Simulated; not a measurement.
# Calculated records

### How much does Mo in Ru(0001), 2x2 scatter?

The cell holds 64 atoms: 63 Ru and 1 Mo. Cell: a = 5.412 Å, b = 5.412 Å, c = 34.255 Å, α = 90.0°, β = 90.0°, γ = 120.0°. It derives from Ru. Regions: lead, 40 atoms (40 Ru); scattering region, 24 atoms (23 Ru and 1 Mo). The structure is stacked along c, and the current runs across the ab planes.

* method: plane-wave DFT, PBE, PAW files; relaxation with the lead's layers held; PAW set soft_1 (and 2 further levels or steps)
* program: unnamed code
* settings of one run: cutoff 420 eV, 5×5×1 k-mesh, Fermi-Dirac occupations, smearing width 0.1 eV, face Ru(0001), defect Mo, site substitutional, lateral cell 2x2, PAW set soft 1
* cost: 3 runs, 17 min in all on 4 threads of Intel Xeon Platinum 8259CL at 2.50GHz (Skylake/Cascade Lake), shared host (the runs of this entry)
* notes: The program’s warnings: symmetry narrowed by constraints.
* share of channels that pass, rigid: 0.815
* area resistance, rigid: 0.125 fΩ m²
* resistivity per at.% from the area resistance, times 3/4, rigid: 1.76 µΩ cm
* share of channels that pass, relaxed: 0.855
* area resistance, relaxed: 0.101 fΩ m²
* resistivity per at.% from the area resistance, times 3/4, relaxed: 1.42 µΩ cm

The plane of defects adds 0.10 fΩ m². Scaled to one atomic per cent that is 1.9 µΩ cm as it stands and 1.4 with the factor 3/4 for isotropic scattering on a spherical Fermi surface. These are rough estimates of the dilute value, not bounds. One Mo in each 2x2 cell reflects 15 % of the lead's channels.

[Hosts, paths, dates, database ids (printed as entryN), source tags and the programs' standing remarks are cut or masked in the printed files.]
